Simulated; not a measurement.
**Re/1 ML Fe on Re(0001), hcp site, 2 substrate layers: parallel and opposed starts**

Wanted: the moments of Re/1 ML Fe on Re(0001), hcp site, 2 substrate layers and the energy of each order that was tried.

Main program and level: unnamed code; PBE; plane-wave spin-polarised DFT, collinear, PAW, self-consistent single point; PAW set soft_1.

In doubt: couplings from runs with rigid moments are approximate, which bears on exchange couplings and what follows from them.

## 1. The structure

The cell holds 4 atoms: 3 Re and 1 Fe. Cell: a = 2.761 Å, b = 2.761 Å, c = 20.439 Å, α = 90.0°, β = 90.0°, γ = 120.0°. pseudomorphic film on a typed substrate lattice, hard-sphere layer spacings, unrelaxed, 14 A of vacuum. Vacuum lies along c.

## 2. Start 1: ferro +

The first start has every moment pointing the same way.

Contents of input.yaml:

```yaml
crystal:
  lattice:
    - [2.7608, 0.0, 0.0]
    - [-1.3804, 2.390923, 0.0]
    - [0.0, 0.0, 20.439107]
  atoms:
    - { symbol: Re, position: [0.0, 0.0, 0.342481] }
    - { symbol: Re, position: [0.666667, 0.333333, 0.451541] }
    - { symbol: Fe, position: [0.0, 0.0, 0.55453], spin: 2.8 }
    - { symbol: Re, position: [0.666667, 0.333333, 0.657519] }
magnetization:
  spin_polarized: true
kpoints:
  mp_grid: { grid: [14, 14, 1] }
hamiltonian:
  xc: pbe
  pseudopotentials: { kind: paw, paw: { folder: soft_1 } }
scf:
  occupations: { method: fermi_dirac, width: 0.05 }
  lower_state_search: "off"
checkpoint:
  write: ground.run
  compress: false
  write_wavefunctions: false
  write_every: 100000
```

The run is started by

```bash
dft run input.yaml --threads 4 --pin off --max-ram 8192MiB --backend cpu --events-out ev --progress --plain --runs-dir out
```

Numbers of over 12 decimals in the logs are rounded to 6 here.

Log:

```text
Warning: the atoms were moved onto the symmetric positions of the space group found under crystal.symmetry.tolerance 1.0e-5 (fractional; no operation is sought that the atoms, as they stand in a round, miss by more than twice it, and no atom is moved by as much as it), and the run uses the moved positions. Before a round's move an operation carried an atom to 1.38e-6 Å from where it should land, the largest such dist [...]
Engine: dft, aarch64-unknown-linux-gnu
Pseudopotentials: kind: paw
Pseudopotential: Re, paw, valence charge 15, recommended cutoff 420 eV (normal), soft_1/Re.paw
Pseudopotential: Fe, paw, valence charge 16, recommended cutoff 420 eV (normal), soft_1/Fe.paw
Functional definition: PBE
  parameter kappa = 0.804
  parameter beta = 0.066725
  exchange = pbe_x(kappa = kappa, mu = beta*pi^2/3)
  correlation = pbe_c(beta = beta)
Crystal: 4 atoms, lattice volume = 134.916 Å³
Basis set: ecut = 420 eV, 2631 PW (Γ)
Bands: 39, of which v1, the nominal top of the filled ones, is band 31 counted from 1 (30 counted from 0)
Symmetry: 6 space group operations
Space group: P3m1 (ITA 156), of the structure as read, at distance tolerance 5.1e-5 Å
Magnetic group: BNS 156.49 (UNI 1279), of the structure as read, at distance tolerance 5.1e-5 Å
k-points: 24 of 196 (time reversal used)
Non-local potential: Re, projectors of the file, l = 0: 3, l = 1: 2, l = 2: 2, l = 3: 1
Non-local potential: Fe, projectors of the file, l = 0: 3, l = 1: 2, l = 2: 3, l = 3: 1
PAW form: soft (Blöchl's): semilocal exchange-correlation on the pseudo side does not see the compensation charge
PAW one-centre angular grid: Re, 590 points (default); XC on 64 Gauss nodes
PAW one-centre angular grid: Fe, 590 points (default); XC on 64 Gauss nodes
Initial density: superposition of atomic densities (neutral atoms: chi_scale 0, normalization atom)
Starting moments: Σ|m| = 2.8 μB on 1 of 4 sites
Initial wavefunctions: pseudopotential atomic-orbital guess
Functional: x = pbe(κ = 0.804, μ = 0.219515), c = pbe(β = 0.066725)
SCF iter   1: F=—  HF=-37087.862514 eV  |F-HF|=—  |Δ(HF+E_count)|=         —  Δρ=7.79e-2 (↑2.71e-2 ↓7.79e-2)  dr2=5.32e1  dr2_m=1.80e0  M=1.477 μB ∫|m|=1.725 μB  β_m=0.30  ethr=3.10e-3  ⟨swp⟩=9.0  Hψ=8817  notcnv=0
preconditioner: auto → LDOS  [metal: Δε(μ)=0.010 eV  Ē_g=5.449 eV  σ=0.050 eV  W_gap=0.05  n_scr=14 (ndim 8)  ℏωp=17.2 eV  f_vac=0.491  D(μ)=4.43/eV (n_scr^D=14)]
spin=Collinear: LDOS preconditioning applied to the charge; magnetization (m = ρ↑ − ρ↓) channel mixes plain (no charge-response kernel on spin).
SCF iter   2: F=—  HF=-37086.248501 eV  |F-HF|=—  |Δ(HF+E_count)|=    1.61e0  Δρ=5.07e-2 (↑1.72e-2 ↓5.07e-2)  dr2=1.93e1  dr2_m=6.70e-1  M=1.459 μB ∫|m|=1.832 μB  β_m=0.30  ethr=3.10e-3  ⟨swp⟩=2.5  Hψ=3202  notcnv=0  defer=80
SCF iter   3: F=—  HF=-37085.576454 eV  |F-HF|=—  |Δ(HF+E_count)|=   6.72e-1  Δρ=1.29e-2 (↑1.29e-2 ↓7.70e-3)  dr2=1.42e0  dr2_m=8.08e-2  M=1.705 μB ∫|m|=2.216 μB  β_m=0.30  ethr=3.10e-3  ⟨swp⟩=2.8  Hψ=2921  notcnv=0  defer=80
SCF iter   4: F=—  HF=-37085.593776 eV  |F-HF|=—  |Δ(HF+E_count)|=   1.73e-2  Δρ=9.27e-3 (↑9.27e-3 ↓8.26e-3)  dr2=4.61e-1  dr2_m=7.69e-2  M=1.589 μB ∫|m|=2.156 μB  β_m=0.30  ethr=2.32e-3  ⟨swp⟩=1.8  Hψ=2388  notcnv=0  defer=72
SCF iter   5: F=—  HF=-37085.609024 eV  |F-HF|=—  |Δ(HF+E_count)|=   1.52e-2  Δρ=7.59e-3 (↑7.59e-3 ↓4.54e-3)  dr2=1.05e-1  dr2_m=4.27e-2  M=1.568 μB ∫|m|=2.174 μB  β_m=0.30  ethr=7.56e-4  ⟨swp⟩=2.3  Hψ=2424  notcnv=0  defer=76
SCF iter   6: F=—  HF=-37085.615850 eV  |F-HF|=—  |Δ(HF+E_count)|=   6.83e-3  Δρ=5.74e-3 (↑5.74e-3 ↓5.34e-3)  dr2=4.71e-3  dr2_m=3.77e-2  M=1.506 μB ∫|m|=2.141 μB  β_m=0.30  ethr=1.72e-4  ⟨swp⟩=1.8  Hψ=2086  notcnv=0  defer=76
SCF iter   7: F=—  HF=-37085.622145 eV  |F-HF|=—  |Δ(HF+E_count)|=   6.29e-3  Δρ=5.57e-3 (↑4.70e-3 ↓5.57e-3)  dr2=4.67e-3  dr2_m=3.25e-2  M=1.457 μB ∫|m|=2.114 μB  β_m=0.30  ethr=7.72e-6  ⟨swp⟩=2.1  Hψ=2728  notcnv=0  defer=76
SCF iter   8: F=—  HF=-37085.626469 eV  |F-HF|=—  |Δ(HF+E_count)|=   4.32e-3  Δρ=4.81e-3 (↑4.18e-3 ↓4.81e-3)  dr2=2.05e-3  dr2_m=2.49e-2  M=1.423 μB ∫|m|=2.096 μB  β_m=0.30  ethr=7.66e-6  ⟨swp⟩=1.3  Hψ=1825  notcnv=0  defer=76
SCF iter   9: F=—  HF=-37085.629515 eV  |F-HF|=—  |Δ(HF+E_count)|=   3.05e-3  Δρ=4.29e-3 (↑3.71e-3 ↓4.29e-3)  dr2=1.84e-3  dr2_m=1.97e-2  M=1.393 μB ∫|m|=2.076 μB  β_m=0.30  ethr=3.35e-6  ⟨swp⟩=2.2  Hψ=2541  notcnv=0  defer=76
SCF iter  10: F=—  HF=-37085.631667 eV  |F-HF|=—  |Δ(HF+E_count)|=   2.15e-3  Δρ=3.49e-3 (↑3.49e-3 ↓3.46e-3)  dr2=1.11e-4  dr2_m=1.49e-2  M=1.370 μB ∫|m|=2.061 μB  β_m=0.30  ethr=3.02e-6  ⟨swp⟩=2.0  Hψ=2384  notcnv=0  defer=76
[...]
spin-set hold released at iteration 13 (site moments contracting): the magnetisation degrees of freedom join the quasi-Newton model from the next iteration; the mixer history was flushed
[...]
SCF iter  22: F=—  HF=-37085.643793 eV  |F-HF|=—  |Δ(HF+E_count)|=   2.23e-5  Δρ=8.51e-5 (↑8.51e-5 ↓3.01e-5)  dr2=2.80e-5  dr2_m=3.15e-6  M=0.829 μB ∫|m|=1.342 μB  β_m=0.92  ethr=3.00e-8  ⟨swp⟩=3.0  Hψ=3837  notcnv=0  defer=72
SCF iter  23: F=—  HF=-37085.643805 eV  |F-HF|=—  |Δ(HF+E_count)|=   1.23e-5  Δρ=6.71e-5 (↑6.71e-5 ↓3.40e-5)  dr2=1.68e-5  dr2_m=1.08e-6  M=0.798 μB ∫|m|=1.296 μB  β_m=0.83  ethr=3.00e-8  ⟨swp⟩=3.0  Hψ=3840  notcnv=0  defer=72
SCF iter  24: F=—  HF=-37085.643804 eV  |F-HF|=—  |Δ(HF+E_count)|=   8.72e-7  Δρ=2.41e-5 (↑2.41e-5 ↓1.97e-5)  dr2=9.85e-7  dr2_m=3.86e-7  M=0.775 μB ∫|m|=1.260 μB  β_m=0.86  ethr=2.75e-8  ⟨swp⟩=3.0  Hψ=3825  notcnv=0  defer=72
SCF iter  25: F=—  HF=-37085.643805 eV  |F-HF|=—  |Δ(HF+E_count)|=   7.50e-7  Δρ=2.50e-5 (↑2.50e-5 ↓9.92e-6)  dr2=3.02e-6  dr2_m=1.10e-7  M=0.778 μB ∫|m|=1.265 μB  β_m=0.86  ethr=1.61e-9  ⟨swp⟩=3.1  Hψ=3675  notcnv=0  defer=72
SCF iter  26: F=—  HF=-37085.643805 eV  |F-HF|=—  |Δ(HF+E_count)|=   1.79e-7  Δρ=2.20e-5 (↑2.20e-5 ↓9.28e-6)  dr2=1.89e-6  dr2_m=7.11e-8  M=0.779 μB ∫|m|=1.267 μB  β_m=0.76  ethr=1.61e-9  ⟨swp⟩=2.0  Hψ=2403  notcnv=0  defer=72
iter 27 did not close the SCF: its close was put off for a magnetic moment that had not settled (scf_convergence_deferred on its scf_iter line)
SCF iter  27: F=-37085.643805 eV  HF=-37085.643805 eV  |F-HF|=5.09e-8  |Δ(HF+E_count)|=   4.64e-7  Δρ=5.97e-6 (↑2.41e-6 ↓5.97e-6)  dr2=5.30e-8  dr2_m=7.46e-9  M=0.786 μB ∫|m|=1.278 μB  β_m=0.67  ethr=1.64e-10  ⟨swp⟩=2.1  Hψ=6403  notcnv=0
iter 28 met the thresholds in force, and the SCF goes on: an eigenvalue changes by 1.24 meV, over its tolerance of 0.50 meV (output.eigenvalues, Limitations)
SCF iter  28: F=-37085.643805 eV  HF=-37085.643805 eV  |F-HF|=1.78e-8  |Δ(HF+E_count)|=   2.43e-8  Δρ=1.64e-6 (↑1.64e-6 ↓1.17e-6)  dr2=1.90e-8  dr2_m=1.36e-9  M=0.788 μB ∫|m|=1.281 μB  β_m=0.83  ethr=8.69e-11  ⟨swp⟩=1.0  Hψ=5851  notcnv=0
SCF iter  29: F=-37085.643805 eV  HF=-37085.643805 eV  |F-HF|=8.29e-10  |Δ(HF+E_count)|=   5.63e-9  Δρ=7.17e-7 (↑3.33e-7 ↓7.17e-7)  dr2=9.50e-10  dr2_m=1.93e-10  M=0.789 μB ∫|m|=1.282 μB  ethr=3.12e-11  ⟨swp⟩=1.0  Hψ=5999  notcnv=0
SCF 1 converged in 29 iterations: F = -37085.643805 eV  dr2 = 9.50e-10
  greatest PAW one-centre occupation: 1.000 electrons in one spin orbital (limit 2), on the Fe atom at site 2 (counted from 0), in its partial waves of l = 0
SCF converged after 29 iterations
an eigenvalue changed by more than its tolerance at an iteration that met the thresholds in force, so the SCF went on 1 time: the last check found none over its tolerance
Magnetization: 0.7891 μB (30.8945 up, 30.1055 down)
Absolute magnetization: 1.2829 μB (∫|ρ↑−ρ↓|, with the PAW one-centre terms)
Spin contamination: 0.1577 ħ² per cell (⟨S²⟩ above its minimum at these occupations)
Per-site moments (μB) at R_I (Å): [(0.00922609, 1.130394), (-0.054766, 1.089165), (0.995256, 1.089165), (-0.114742, 1.089165)]
Free energy (F): -37085.643805 eV
Harris-Foulkes:  -37085.643805 eV  (|F-HF|=8.29e-10)
Internal energy: -37085.598845 eV  (E = F + TS)
E sigma→0 (E₀):  -37085.621325 eV
Entropy (-TS):   -0.044960 eV (-11.240 meV/atom)
Fermi energy:    6.529898 eV
--- Per-component energies (eV) ---
  E_band       = -1400.315641
  E_kinetic    = 1885.270819
  E_local      = -65448.021271  (includes V_loc(G=0)·N_el)
  E_nonlocal   = 529.378735
  E_hartree    = 31706.568966
  E_xc         = -1173.729387
  E_vxc        = -1003.640834  (∫ρ·V_xc dr)
  E_paw        = -27493.411889  (= ΣΔE_a)
  E_vpaw       = -776.444061  (= ΣTr[D̂ρ^β])
  E_aug_tail   = -0.000878  (compensation charges beyond the density's cutoff)
  E_ewald      = 22908.346061
  E_smearing   = -0.044960  (= −TS)
  E_closure    = 0.000000  (closes the sum)
  Σ components = -37085.643805   (vs F -37085.643805, Δ=0.00e0)
```

Run time: 17 s. Hardware: 4 threads of Arm Neoverse V1, shared host; peak memory 0.5 GiB.

Reading the cycles: dr2 is the Hartree energy of the density residual (eV), the measure of convergence; HF is the Harris–Foulkes estimate of the energy, which meets the free energy F at convergence.

Site moment by atom:

```
atom  site moment (μB)
 Re1             0.009
 Re2            -0.055
 Fe3             0.995
 Re4            -0.115
```

The run ends ferromagnetic, with moments up to 0.995 μB.

## 3. Start 2: antiferro q=(0,1/2,0) +−

Wavevectors q are in fractions of the reciprocal vectors of the first cell as typed.

Opposed moments come next; the k mesh has the same density, so that energies compare.

The cell is doubled to 8 atoms to hold this order.

input.yaml, the sections that differ from step 2:

```yaml
crystal:
  lattice:
    - [2.7608, 0.0, 0.0]
    - [-2.7608, 4.781846, 0.0]
    - [0.0, 0.0, 20.439107]
  atoms:
    - { symbol: Re, position: [0.0, 0.0, 0.342481] }
    - { symbol: Re, position: [0.0, 0.5, 0.342481] }
    - { symbol: Re, position: [0.666667, 0.1666665, 0.451541] }
    - { symbol: Re, position: [0.666667, 0.6666665, 0.451541] }
    - { symbol: Fe, position: [0.0, 0.0, 0.55453], spin: 2.8 }
    - { symbol: Fe, position: [0.0, 0.5, 0.55453], spin: -2.8 }
    - { symbol: Re, position: [0.666667, 0.1666665, 0.657519] }
    - { symbol: Re, position: [0.666667, 0.6666665, 0.657519] }
kpoints:
  mp_grid: { grid: [14, 7, 1] }
# magnetization, hamiltonian, scf, checkpoint: as in step 2
```

Log:

```text
[...]
Crystal: 8 atoms, lattice volume = 269.831 Å³
Basis set: ecut = 420 eV, 5267 PW (Γ)
Bands: 77, of which v1, the nominal top of the filled ones, is band 61 counted from 1 (60 counted from 0)
Symmetry: 2 space group operations
[...]
k-points: 32 of 98 (time reversal used)
[...]
Starting moments: Σ|m| = 5.6 μB on 2 of 8 sites
Starting magnetic order: antiferromagnet; a translation exchanges its spin sublattices: spin-degenerate at every k-point
[...]
SCF iter   1: F=—  HF=-74175.682071 eV  |F-HF|=—  |Δ(HF+E_count)|=         —  Δρ=5.76e-2 (↑5.76e-2 ↓5.76e-2)  dr2=9.83e1  dr2_m=3.62e0  M=0.000 μB ∫|m|=3.453 μB  β_m=0.30  ethr=3.10e-3  ⟨swp⟩=8.2  Hψ=10894  notcnv=0  defer=40
[...]
SCF iter  17: F=-74171.427844 eV  HF=-74171.427844 eV  |F-HF|=9.37e-8  |Δ(HF+E_count)|=   2.67e-8  Δρ=3.18e-6 (↑3.18e-6 ↓3.18e-6)  dr2=9.60e-8  dr2_m=3.14e-9  M=0.000 μB ∫|m|=4.506 μB  ethr=8.20e-11  ⟨swp⟩=2.0  Hψ=5855  notcnv=0
SCF 1 converged in 17 iterations: F = -74171.427844 eV  dr2 = 9.60e-8
[...]
SCF converged after 17 iterations
Magnetization: 0.0000 μB (61.0000 up, 61.0000 down)
Absolute magnetization: 4.5283 μB (∫|ρ↑−ρ↓|, with the PAW one-centre terms)
[...]
Per-site moments (μB) at R_I (Å): [(-0.00605487, 1.130394), (0.00605487, 1.130394), (-0.039876, 1.089165), (0.039876, 1.089165), (1.920793, 1.089165), (-1.920793, 1.089165), (-0.010270, 1.089165), (0.010270, 1.089165)]
Free energy (F): -74171.427844 eV
[...]
Internal energy: -74171.347060 eV  (E = F + TS)
E sigma→0 (E₀):  -74171.387452 eV
Entropy (-TS):   -0.080785 eV (-10.098 meV/atom)
Fermi energy:    6.545237 eV
[...]
```

Run time: 24 s. Hardware: 4 threads; peak memory 1.2 GiB; 93 s of CPU time.

Site moment by atom:

```
atom  site moment (μB)
 Re1             -0.01
 Re2              0.01
 Re3             -0.04
 Re4              0.04
 Fe5              1.92
 Fe6             -1.92
 Re7             -0.01
 Re8              0.01
```

The run ends antiferromagnetic, with moments up to 1.92 μB, 17.5 meV an atom below the first run in free energy.

## 4. The states side by side

Lowest of the starts tried; no proof of the ground state. Ranking, by row:

```
             typed order        final state  order kept  energy over the lowest (meV an atom)  energy (meV a magnetic atom)  largest moment (μB)  net moment (μB a cell)  atoms
antiferro q=(0,1/2,0) +-  antiferromagnetic         yes                                     0                             0                1.921                       0      8
                 ferro +      ferromagnetic         yes                                 17.53                         70.12                0.995                   0.789      4
```

## 5. What came out

| Quantity | Value |
| --- | --- |
| lowest state found | antiferromagnetic (typed antiferro q=(0,1/2,0) +−) |
| largest site moment in that state | 1.92 μB |
| net moment a cell in that state | 0 μB |
| next state | ferromagnetic, 70.1 meV a magnetic atom higher |

What this shows: Of the runs that finished, the antiferromagnetic state from the start «antiferro q=(0,1/2,0) +−» lies lowest, with moments up to 1.92 μB, 70 meV a magnetic atom below the next, a ferromagnetic state. A coupling run on the lowest state with moments reads a negative rotation (-13 meV a cell at q = (0.25, -0.30, 0.00) of its cell, a point of a coarse mesh), so another order, collinear or not, may lie lower; for orders in the ranking the self-consistent energies outweigh this reading.

What this leaves open: Only free energies at a smearing of 0.05 eV are compared; with states at the Fermi level the differences shift at zero width. Only the starts of this study were tried, which is no proof of the ground state: further patterns and wavevectors are not in the ranking. The program's own search for lower states was off in the run that this rests on.

[Logs and program files are shortened in this print: banners, set-up blocks, solver, clock and traceback lines can be left out without a mark of their own.]

[Logs are printed without paths, hosts, clocks, repeated set-up lines and the standing remarks that a program may print on its own settings, such as how far it seeks lower states.]

[Hosts, paths, dates, database ids (printed as entryN), source tags and the programs' standing remarks are cut or masked in the printed files.]

[Where a cell is said to come from a database of computed structures, the database is the Materials Project.]
